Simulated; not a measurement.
# What SnTe2 monolayer (2H) distorts into

Wanted: the energy along a soft mode of SnTe2 monolayer (2H) and the structure at the end.

Calculated with an electronic-structure code; DFT PBE, scalar-relativistic, plane waves, PAW.

## Step 1: Starting point

The cell holds 3 atoms: 1 Sn and 2 Te. Cell: a = 3.799 Å, b = 3.799 Å, c = 32.409 Å, α = 90.0°, β = 90.0°, γ = 120.0°. Vacuum lies along c.

## Step 2: The dispersion

The cell comes from relaxations at this level that are not shown. Stability and thermal properties need the whole zone. Linear response on a 3×3×1 q mesh gives force constants as far as a supercell of that size would.

File input.yaml:

```yaml
crystal:
  lattice:
    - [3.7990972495, 0.0, 0.0]
    - [-1.8995486247, 3.2901147295, 0.0]
    - [0.0, 0.0, 32.4088726638]
  atoms:
    - { symbol: Sn, position: [0.3333333333, 0.6666666667, 0.3085574776] }
    - { symbol: Te, position: [0.6666666667, 0.3333333333, 0.3750399209] }
    - { symbol: Te, position: [0.6666666667, 0.3333333333, 0.2420750343] }
  periodic: [true, true, false]
kpoints:
  mp_grid: { grid: [12, 12, 1] }
hamiltonian:
  xc: pbe
scf:
  occupations: { method: methfessel_paxton, width: 0.15 }
output:
  eigenvalues: true
phonons:
  method: dfpt
  qmesh: [3, 3, 1]
  temperatures: { t_max: 1000, t_step: 50 }
  qpath:
    path:
      - [0.0, 0.0, 0.0]
      - [0.5, 0.0, 0.0]
      - [0.33333333, 0.33333333, 0.0]
      - [0.0, 0.0, 0.0]
    npoints: 10
```

Started as:

```
dft run input.yaml --threads 8 --pin off --max-ram 14336MiB --backend cpu --events-out ev --progress --plain --runs-dir out
```

Numbers of over 12 decimals in the logs are rounded to 6 here.

The log of the run:

```text
Warning: crystal.symmetry: narrowed to the stabiliser of the run's FFT grids — unitary ops 12 → 6. A phonons.method: dfpt run fills in the rows of the dynamical matrix that it does not solve by its symmetry operations, which is exact only for operations that map its FFT grids onto themselves: filled in by any other, the frequencies could depend on the order in which like atoms are typed, or, by more than the grids' own error, on where the crystal sits among the grids' points. Excluded: 6 operations. The run can therefore solve more perturbations, solve them on more k-points, or both, and cost more. [rest of the remark cut]
Engine: dft, aarch64-unknown-linux-gnu
Pseudopotentials: kind: paw
Pseudopotential: Sn, paw, valence charge 14, recommended cutoff 420 eV (normal), Sn.paw
Pseudopotential: Te, paw, valence charge 16, recommended cutoff 420 eV (normal), Te.paw
Functional definition: PBE
  parameter kappa = 0.804
  parameter beta = 0.066725
  exchange = pbe_x(kappa = kappa, mu = beta*pi^2/3)
  correlation = pbe_c(beta = beta)
Crystal: 3 atoms, lattice volume = 405.094 Å³
Basis set: ecut = 420 eV, 7933 PW (Γ), exchange–correlation on 54×54×450 points (8 copies of the dense FFT grid, shifted against one another)
Bands: 28, of which v1, the nominal top of the filled ones, is band 23 counted from 1 (22 counted from 0)
Symmetry: 12 space group operations
k-points: 19 of 144 (irreducible under 6 space group operations, time reversal used)
Non-local potential: Sn, projectors of the file, l = 0: 2, l = 1: 2, l = 2: 2, l = 3: 2
Non-local potential: Te, projectors of the file, l = 0: 2, l = 1: 2, l = 2: 2, l = 3: 2
PAW form: soft (Blöchl's): semilocal exchange-correlation on the pseudo side does not see the compensation charge
PAW one-centre angular grid: Sn, 590 points (default); XC on 64 Gauss nodes
PAW one-centre angular grid: Te, 590 points (default); XC on 64 Gauss nodes
Initial density: superposition of atomic densities (neutral atoms: chi_scale 0, normalization atom), corrected by the library's trained network
Initial wavefunctions: pseudopotential atomic-orbital guess
Functional: x = pbe(κ = 0.804, μ = 0.219515), c = pbe(β = 0.066725)
SCF iter   1: F=—  HF=-19983.801541 eV  |F-HF|=—  |Δ(HF+E_count)|=         —  Δρ=1.23e-3  dr2=2.39e-2  ethr=1.77e-3  ⟨swp⟩=14.6  Hψ=3642  notcnv=0
preconditioner: auto → LDOS  [metal: Δε(μ)=0.077 eV  Ē_g=7.984 eV  σ=0.150 eV  W_gap=0.39  n_scr=18 (ndim 8)  ℏωp=7.4 eV  f_vac=0.737  D(μ)=1.95/eV (n_scr^D=8)  β→1.0]
SCF iter   2: F=—  HF=-19983.804022 eV  |F-HF|=—  |Δ(HF+E_count)|=   2.48e-3  S|Δr|=    0.00e0  Δρ=1.24e-3  dr2=3.30e-2  ethr=5.19e-5  ⟨swp⟩=3.4  Hψ=1341  notcnv=0  defer=5
SCF iter   3: F=—  HF=-19983.799054 eV  |F-HF|=—  |Δ(HF+E_count)|=   4.97e-3  S|Δr|=    0.00e0  Δρ=3.29e-4  dr2=9.88e-4  ethr=5.19e-5  ⟨swp⟩=2.5  Hψ=979  notcnv=0  defer=5
SCF iter   4: F=—  HF=-19983.798895 eV  |F-HF|=—  |Δ(HF+E_count)|=   1.59e-4  S|Δr|=    0.00e0  Δρ=7.65e-5  dr2=2.31e-5  ethr=2.15e-6  ⟨swp⟩=3.2  Hψ=1054  notcnv=0  defer=5
SCF iter   5: F=—  HF=-19983.798898 eV  |F-HF|=—  |Δ(HF+E_count)|=   2.84e-6  S|Δr|=    0.00e0  Δρ=2.14e-5  dr2=2.30e-6  ethr=5.02e-8  ⟨swp⟩=3.9  Hψ=1283  notcnv=0  defer=5
SCF iter   6: F=—  HF=-19983.798891 eV  |F-HF|=—  |Δ(HF+E_count)|=   6.42e-6  S|Δr|=    0.00e0  Δρ=6.67e-6  dr2=2.64e-7  ethr=4.99e-9  ⟨swp⟩=2.6  Hψ=889  notcnv=0  defer=5
SCF iter   7: F=—  HF=-19983.798892 eV  |F-HF|=—  |Δ(HF+E_count)|=   1.20e-7  S|Δr|=    0.00e0  Δρ=1.71e-6  dr2=1.29e-8  ethr=5.74e-10  ⟨swp⟩=2.9  Hψ=1054  notcnv=0  defer=5
SCF iter   8: F=—  HF=-19983.798892 eV  |F-HF|=—  |Δ(HF+E_count)|=   3.10e-8  S|Δr|=    0.00e0  Δρ=3.52e-7  dr2=1.10e-9  ethr=2.80e-11  ⟨swp⟩=4.0  Hψ=1255  notcnv=0  defer=5
SCF iter   9: F=—  HF=-19983.798892 eV  |F-HF|=—  |Δ(HF+E_count)|=   4.71e-9  S|Δr|=    0.00e0  Δρ=9.37e-8  dr2=3.34e-11  ethr=2.39e-12  ⟨swp⟩=3.0  Hψ=1000  notcnv=0  defer=5
SCF iter  10: F=-19983.798892 eV  HF=-19983.798892 eV  |F-HF|=3.64e-12  |Δ(HF+E_count)|=   1.34e-9  S|Δr|=    0.00e0  Δρ=1.92e-8  dr2=1.23e-12  ethr=1.00e-12  ⟨swp⟩=16.7  Hψ=3951  notcnv=0
SCF 1 converged in 10 iterations: F = -19983.798892 eV  dr2 = 1.23e-12
  greatest PAW one-centre occupation: 0.998 electrons in one spin orbital (limit 2), on the Te atom at site 2 (counted from 0), in its partial waves of l = 2
phonons: the bands overlap, so this run is a metal and interpolates without the dipole-dipole term. If the crystal is really an insulator or semiconductor, its LO-TO splitting is missing
NSCF: frozen V_eff on 19 k-points
WARN: eigensolver did not converge in 12 slots of this pass, the one above among them; of largest residual over every band (k=13): 1 band(s) unlocked (lowest unlocked band 27, counted from 0; max residual 1.64e-2 eV among the unlocked bands, 1.64e-2 eV over every band); of lowest unlocked band (k=0): band 27
NSCF: frozen V_eff on 43 k-points
DFPT response loops at q = (0, 0, 0) (fractional): preconditioner auto → none (partly filled bands, converged f_vac=0.737); β = 0.50; Broyden in place of MSR1
NSCF: frozen V_eff on 156 k-points
DFPT response loops at q = (0, 0.333333, 0) (fractional): mixed as the last ones told, above
NSCF: frozen V_eff on 156 k-points
DFPT response loops at q = (0.333333, 0.333333, 0) (fractional): mixed as the last ones told, above
SCF converged after 10 iterations
Stability not checked: this state was not tested for a lower state beside it, because cold or Methfessel-Paxton smearing, or corrected tetrahedra, fill the levels in a way that the test cannot read (fill_not_monotonic; see scf.lower_state_search)
Free energy (F): -19983.798892 eV
Harris-Foulkes:  -19983.798892 eV  (|F-HF|=3.64e-12)
Internal energy: -19983.798014 eV  (E = F + TS)
E sigma→0 (E₀):  -19983.798672 eV
Entropy (-TS):   -0.000878 eV (-0.293 meV/atom)
Fermi energy:    -5.034910 eV
--- Per-component energies (eV) ---
  E_band       = -1249.700467
  E_kinetic    = 545.259679
  E_local      = -94536.525106  (includes V_loc(G=0)·N_el)
  E_nonlocal   = -653.189461
  E_hartree    = 47405.241398
  E_xc         = -630.024953
  E_vxc        = -302.581759  (∫ρ·V_xc dr)
  E_paw        = -13459.716014  (= ΣΔE_a)
  E_vpaw       = -1113.146321  (= ΣTr[D̂ρ^β])
  E_aug_tail   = -0.000361  (compensation charges beyond the density's cutoff)
  E_ewald      = 41345.156803
  E_smearing   = -0.000878  (= −TS)
  E_closure    = -0.000000  (closes the sum)
  Σ components = -19983.798892   (vs F -19983.798892, Δ=0.00e0)
--- Band table (eV; the first three rows and the last of 19) ---
  k-point 0: bands = [... 19 lower, -4.4505, -4.3550, -4.3550, -3.8854, -3.8854, -1.0713 (-1.0715°), -0.8352, -0.8352, ... 1 higher]
  k-point 1: bands = [... 19 lower, -5.3011, -4.5342, -4.4733, -3.9994, -3.9902, -1.3087 (-1.3087°), -0.8258 (-0.8262°), -0.7463, ... 1 higher]
  k-point 2: bands = [... 19 lower, -6.5069, -5.6162, -4.9467, -4.2529, -3.9691, -2.1054, -0.6517 (-0.6517°), -0.5027, ... 1 higher]
  k-point 18: bands = [... 19 lower, -8.5759, -7.9767, -7.5444, -5.6587, -5.5846, -4.0779, -1.2566, -0.7898, ... 1 higher]
  ° read free of the cell's end (the report's vacuum.weakly_bound_levels)
--- Phonons (Γ-DFPT): 6 representative perturbations + reference (Σ response iterations 25) ---
  ASR residual: 6.823e-5 → 0.000e0 eV/Å²; symmetrization residual: 4.769e-5 eV/Å²
  The last average, over the group as it would stand without the narrowing to the FFT grids, took up to 2.854e-5 eV/Å² of the zone centre's force constants
  ASR residual per site (eV/Å²): 6.82e-5 4.73e-5 3.71e-5
  Γ frequencies (cm⁻¹): 0.00 0.00 0.00 52.53 52.53 82.77 82.77 107.72 114.48
--- Phonons (arbitrary-q DFPT): 3 irreducible q on the 3×3×1 mesh ---
  q = [0.0000, 0.0000, 0.0000] (star 1, of the zone-centre solve; hermiticity 2.42e-5, symmetrization 1.24e-10, taken by the last average 7.25e-6): 0.00 0.00 0.00 52.53 52.53 82.77 82.77 107.72 114.48
  q = [0.0000, 0.3333, 0.0000] (star 6, 9 solved perturbations on 78 of 144 k-point pairs; hermiticity 2.22e-5, symmetrization 9.93e-10, taken by the last average 6.54e-6): -28.25 17.74 41.58 56.90 65.16 73.36 87.94 92.82 120.90
  q = [0.3333, 0.3333, 0.0000] (star 2, 6 solved perturbations in 327 linear systems a pass and spin channel, the states on 78 of 144 k-point pairs; hermiticity 2.59e-5, symmetrization 3.41e-6, taken by the last average 5.91e-6): -36.83 -30.79 32.77 69.76 75.03 75.25 86.72 103.79 131.38
  sum rule: each row above includes the acoustic sum rule's correction from the zone centre's row sums; it moved no ω² by more than (0.40 cm⁻¹)²
  mesh force constants: q→R imaginary residual 0.00e0; ASR residual 6.823e-5 → 0.000e0 eV/Å²; symmetrization residual 3.109e-15 eV/Å²
  interpolated dispersion: 31 rows × 9 modes
  density of states and harmonic sums: on the 21×21×1 q-mesh, interpolated from the force constants of a 3×3×1 supercell (no non-analytic term)
  largest difference from the sums on the solved wave vectors: F 1.49e-2 eV, S 1.96e-5 and C_V 4.69e-6 eV/K
  zero-point energy: 0.034268 eV/cell   skipped modes (ω ≤ 0): 72, of them read as no rigid motion or as one in doubt: 69 (1.492e0 modes/cell left out, lowest -36.83 cm⁻¹)   left out of the sums: 1.67e-1 of the cell's modes: C_V's classical limit lies that fraction below 3 k_B per atom; for a crystal, a wire or a layer, F and S can be off by more, and a phonons.interpolated_qmesh denser along its periods is the remedy for the sampling
```

The job ended after 3.4 min (8 threads of Arm Neoverse V2, shared host; peak memory 2.8 GiB).

This step gave:

```
gap on the k-mesh                                       : 0 eV
sum-rule residual before enforcement                    : 6.82e-5 eV/Å²
lowest frequency on the path                            : -36.83 cm⁻¹
point group                                             : -6m2
highest frequency on the path or at a solved wavevector : 131.4 cm⁻¹
area per atom                                           : 4.166 Å²
highest optical mode at the zone centre (no LO-TO term) : 114.5 cm⁻¹
lowest optical zone-centre mode                         : 52.53 cm⁻¹
lowest mode on the q mesh (acoustic modes at Γ apart)   : -36.83 cm⁻¹
```

Frequencies (cm⁻¹) solved at each irreducible wavevector; negative means imaginary. Frequencies by wavevector, by row:

```csv
q in reciprocal lattice units,star,mode 1,mode 2,mode 3,mode 4,mode 5,mode 6,mode 7,mode 8,mode 9
0 0 0,1,0,0,0,52.5,52.5,82.8,82.8,107.7,114.5
0 0.3333 0,6,-28.2,17.7,41.6,56.9,65.2,73.4,87.9,92.8,120.9
0.3333 0.3333 0,2,-36.8,-30.8,32.8,69.8,75,75.2,86.7,103.8,131.4
```

Interpolated from a 3×3×1 q mesh. Phonon branches along the path, in cm⁻¹:

```
  point  branch 1  branch 2  branch 3  branch 4  branch 5  branch 6  branch 7  branch 8  branch 9
      Γ         0         0         0        52        52        83        83       108       114
halfway       -22        22        41        54        58        78        89        94       115
      M       -32       -13        37        62        71        73        82        96       128
halfway       -32       -28        36        69        71        74        85       100       129
      K       -37       -31        33        70        75        75        87       104       131
halfway       -26        20        43        56        62        76        91        91       118
      Γ         0         0         0        52        52        83        83       108       114
```

The phonon branches as a text plot (rows in cm⁻¹):

```
    128 |               **************************
    121 |           ****                          ****
    114 |***********                                  ***********
    107 |*****                          ***                ******
    100 |     ****          ************   *******       **
     93 |         **********                      *******
     86 |***********  ******************************  ***********
     79 |     ******                                *******
     72 |           ********************************
     65 |           ****    *******            *******
     58 |       ************                      *******
     51 |***********                                  ***********
     44 |         ******                          *******
     37 |       **      ****************   *******       **
     30 |     **                        ***
     23 |   **  ******                              *********
     16 |   ****      **                                   *****
      9 | **            **                        **         ***
      2 |***                                                 ****
     -5 |   **                                             **
    -12 |     **          *****                          **
    -19 |       ****           ***             ***    ***
    -26 |           ****          **              ****
    -33 |               **************************
         Γ                   M           K                      Γ
```

Symmetry leaves 3 wavevectors to solve. The lowest mode among them, the acoustic zeros apart, lies at q = (0.333, 0.333, 0) and is imaginary, 36.8i cm⁻¹, so the energy falls along it.

## Step 3: The mode frozen in, largest atomic shift 0 Å

The mode followed lies at q = (0.333, 0.333, 0) with frequency 36.8i cm⁻¹, the softest among the wavevectors solved. At small amplitude the distorted cell has space group no. 189 by a symmetry search on the positions. The undistorted cell that holds it gives the zero of energy on the same k mesh.

System of this step: SnTe2 monolayer (2H). The cell holds 9 atoms: 3 Sn and 6 Te. Its edges and angles: a = 6.580 Å, b = 6.580 Å, c = 32.409 Å, α = 90.0°, β = 90.0°, γ = 60.0°. It derives from SnTe2. Vacuum lies along c.

File input.yaml:

```yaml
crystal:
  lattice:
    - [5.6986458742, 3.2901147295, 0.0]
    - [0.0, 6.580229459, 0.0]
    - [0.0, 0.0, 32.4088726638]
  atoms:
    - { symbol: Sn, position: [1.0, 0.3333333333, 0.3085574776] }
    - { symbol: Sn, position: [0.3333333333, 0.6666666667, 0.3085574776] }
    - { symbol: Sn, position: [0.6666666667, 0.0, 0.3085574776] }
    - { symbol: Te, position: [0.3333333333, 0.0, 0.3750399209] }
    - { symbol: Te, position: [0.6666666667, 0.3333333333, 0.3750399209] }
    - { symbol: Te, position: [0.0, 0.6666666667, 0.3750399209] }
    - { symbol: Te, position: [0.3333333333, 0.0, 0.2420750343] }
    - { symbol: Te, position: [0.6666666667, 0.3333333333, 0.2420750343] }
    - { symbol: Te, position: [0.0, 0.6666666667, 0.2420750343] }
  periodic: [true, true, false]
kpoints:
  mp_grid: { grid: [6, 6, 1] }
hamiltonian:
  xc: pbe
scf:
  occupations: { method: methfessel_paxton, width: 0.15 }
output:
  forces: true
  stress: true
  eigenvalues: true
```

The log of the run:

```text
[...]
Crystal: 9 atoms, lattice volume = 1215.281 Å³
Basis set: ecut = 420 eV, 23533 PW (Γ), exchange–correlation on 90×90×450 points (8 copies of the dense FFT grid, shifted against one another)
Bands: 83, of which v1, the nominal top of the filled ones, is band 69 counted from 1 (68 counted from 0)
Symmetry: 36 space group operations
[...]
k-point 1: bands = [... 65 lower, -5.6711, -5.4437, -5.4404, -4.6060, -4.6041, -4.0168, -3.9412, -3.6836, ... 10 higher]
  k-point 2: bands = [... 65 lower, -5.8907, -5.8764, -5.7122, -5.4245, -4.8914, -4.5001, -3.8697, -2.9255, ... 10 higher]
  k-point 6: bands = [... 65 lower, -5.7549, -5.1676, -5.1676, -5.1676, -4.8282, -4.8282, -4.8282, -2.8232, ... 10 higher]
  ° read free of the cell's end (the report's vacuum.weakly_bound_levels)
[key lines of the parts left out:]
SCF converged after 7 iterations
Free energy (F): -59951.427756 eV
Fermi energy:    -4.942435 eV
P = ½ c Tr σ = 0.1133 N/m
```

Run time: 8.3 s. Hardware: 8 threads; peak memory 3.1 GiB; 63 s of CPU time.

This step gave:

```yaml
energy_from_the_undistorted_cell: 0 meV/atom
```

## Step 4: The mode frozen in, largest atomic shift 0.04 Å

The atoms are moved along the unstable eigenvector, the largest shift by 0.04 Å, with the cell fixed.

File input.yaml:

```yaml
crystal:
  lattice:
    - [5.6986458742, 3.2901147295, 0.0]
    - [0.0, 6.580229459, 0.0]
    - [0.0, 0.0, 32.4088726638]
  atoms:
    - { symbol: Sn, position: [0.9971358098, 0.3333335061, 0.3085574776] }
    - { symbol: Sn, position: [0.3333333545, 0.6695307598, 0.3085574776] }
    - { symbol: Sn, position: [0.6695308357, -0.0028641621, 0.3085574776] }
    - { symbol: Te, position: [0.3333334762, 0.0060787157, 0.375039919] }
    - { symbol: Te, position: [0.6605879363, 0.3333332198, 0.375039919] }
    - { symbol: Te, position: [0.006078808, 0.6605878439, 0.3750399245] }
    - { symbol: Te, position: [0.3333334762, 0.0060787157, 0.2420750361] }
    - { symbol: Te, position: [0.6605879363, 0.3333332198, 0.2420750361] }
    - { symbol: Te, position: [0.006078808, 0.6605878439, 0.2420750306] }
  periodic: [true, true, false]
kpoints:
  mp_grid: { grid: [6, 6, 1] }
hamiltonian:
  xc: pbe
scf:
  occupations: { method: methfessel_paxton, width: 0.15 }
output:
  forces: true
  stress: true
  eigenvalues: true
```

The log of the run:

```text
[...]
k-point 1: bands = [... 65 lower, -5.6762, -5.4468, -5.4443, -4.6021, -4.5989, -4.0131, -3.9508, -3.6817, ... 10 higher]
  k-point 2: bands = [... 65 lower, -5.8952, -5.8735, -5.6918, -5.4278, -4.8886, -4.4976, -3.8708, -2.9281, ... 10 higher]
  k-point 6: bands = [... 65 lower, -5.7449, -5.2547, -5.1272, -5.1272, -4.8363, -4.8363, -4.8111, -2.8615, ... 10 higher]
  ° read free of the cell's end (the report's vacuum.weakly_bound_levels)
[key lines of the parts left out:]
SCF converged after 7 iterations
Free energy (F): -59951.424712 eV
Fermi energy:    -4.940387 eV
P = ½ c Tr σ = 0.1248 N/m
```

Run time: 9.3 s. Hardware: 8 threads; peak memory 3.1 GiB; 70 s of CPU time.

This step gave:

```yaml
energy_from_the_undistorted_cell: 0.348 meV/atom
```

The energy, extrapolated to zero smearing, is 0.35 meV/atom against the undistorted cell.

## Step 5: Energy along the mode, all amplitudes (two of the runs are shown above)

An imaginary frequency means negative curvature, so the energy should fall and then rise again as anharmonic terms take over.

Numbers from this step:

```yaml
depth_at_the_lowest_point_sampled: 0 meV/atom
largest_atomic_shift_at_that_point: 0 Å
```

Table of energy from the parent by largest shift of an atom, one sign:

```
largest shift of an atom, one sign (Å)  energy from the parent (meV/atom)
                                0.0000                                  0
                                0.0400                              0.348
                                0.0800                               1.30
                                0.1400                               3.70
                                0.2200                               8.01
```

Displacement at unit largest shift by atom:

| atom | x (Å) | y (Å) | z (Å) | size |
| --- | --- | --- | --- | --- |
| Sn1 | -0.41 | -0.24 | 0.00 | 0.47 |
| Sn2 | 0.00 | 0.47 | 0.00 | 0.47 |
| Sn3 | 0.41 | -0.24 | 0.00 | 0.47 |
| Te4 | 0.00 | 1.00 | 0.00 | 1.00 |
| Te5 | -0.87 | -0.50 | 0.00 | 1.00 |
| Te6 | 0.87 | -0.50 | 0.00 | 1.00 |
| Te7 | 0.00 | 1.00 | 0.00 | 1.00 |
| Te8 | -0.87 | -0.50 | 0.00 | 1.00 |
| Te9 | 0.87 | -0.50 | 0.00 | 1.00 |

## Step 6: Results

```yaml
unstable_mode_of_the_parent: q = (0.333, 0.333, 0), 37i cm⁻¹
depth_at_the_lowest_point_sampled: 0 meV/atom
largest_atomic_shift_at_that_point: 0 Å
```

Freezing this pattern in gains under 0.02 meV/atom on the steps tried, so the total energies do not bear out the 37i cm⁻¹ of the response run; the cause was not traced in these runs. With no gap, or one that is small against the smearing, the frequencies hang on the k mesh and the smearing, most of all near Kohn anomalies. In a sheet or slab the interpolated bending branch near Γ is rough, since the rotational sum rule isn't imposed. Spin-orbit coupling is left out, which can matter for the heavy elements here. A phonon run warned that its eigensolver left some bands unconverged in a pass. The starting cell was built on a prototype and not taken from a measurement. These are harmonic frequencies at zero temperature: anharmonic shifts, linewidths and thermal expansion are left out.

[Logs are printed without paths, hosts, clocks, repeated set-up lines and the standing remarks that a program may print on its own settings, such as how far it seeks lower states.]

[Hosts, paths, dates, database ids (printed as entryN), source tags and the programs' standing remarks are cut or masked in the printed files.]
